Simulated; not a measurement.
Computed results, one entry a study.

```xyz
3
Lattice="3.277 0.000 0.000 -1.638 2.838 0.000 0.000 0.000 28.600" Properties=species:S:1:pos:R:3 subject="Sc2C monolayer: phonons and vibrational spectra" method="DFT PBEsol, scalar-relativistic, plane waves, PAW; PAW set soft_1" program="unnamed code" settings_of_one_run="cutoff 420 eV, 18×18×1 k-mesh, 6×6×1 q-mesh, Methfessel-Paxton occupations, smearing width 0.2 eV, PAW set soft 1" cost="2 runs, 11 min in all on 8 threads of Arm Neoverse V2, shared host (the runs of this entry)" notes="Values taken over the cell’s volume include its vacuum. The program’s warnings: eigensolver not converged and symmetry narrowed by fft grid. With no gap, or one that is small against the smearing, the frequencies hang on the k mesh and the smearing, most of all near Kohn anomalies. In a sheet or slab the interpolated bending branch near Γ is rough, since the rotational sum rule isn’t imposed. The PAW files were made for PBE and serve the other functionals too. A phonon run warned that its eigensolver left some bands unconverged in a pass. The starting cell was built on a prototype and not taken from a measurement. These are harmonic frequencies at zero temperature: anharmonic shifts, linewidths and thermal expansion are left out." space_group_within_0p01_a="P-3m1" area_per_atom="3.1 Å²" electronic_character="no gap on this mesh" highest_optical_mode_at_the_zone_centre_no_lo_to_term="495 cm⁻¹" lowest_optical_zone_centre_mode="216 cm⁻¹" lowest_mode_on_the_q_mesh_acoustic_modes_at_gamma_apart="41.3 cm⁻¹" highest_frequency_on_the_path_or_at_a_solved_wavevector="572 cm⁻¹" zero_point_energy_per_atom="54.7 meV" heat_capacity_at_300_k="20.7 J/(mol atoms K)" vibrational_entropy_at_300_k="22.3 J/(mol atoms K)" imaginary_modes_on_the_6x6x1_q_mesh="none"
C     0.000    0.000   10.000
Sc    0.000    1.892   11.206
Sc    1.638    0.946    8.794
```

[Logs are printed without paths, hosts, clocks, repeated set-up lines and the standing remarks that a program may print on its own settings, such as how far it seeks lower states.]

[Hosts, paths, dates, database ids (printed as entryN), source tags and the programs' standing remarks are cut or masked in the printed files.]
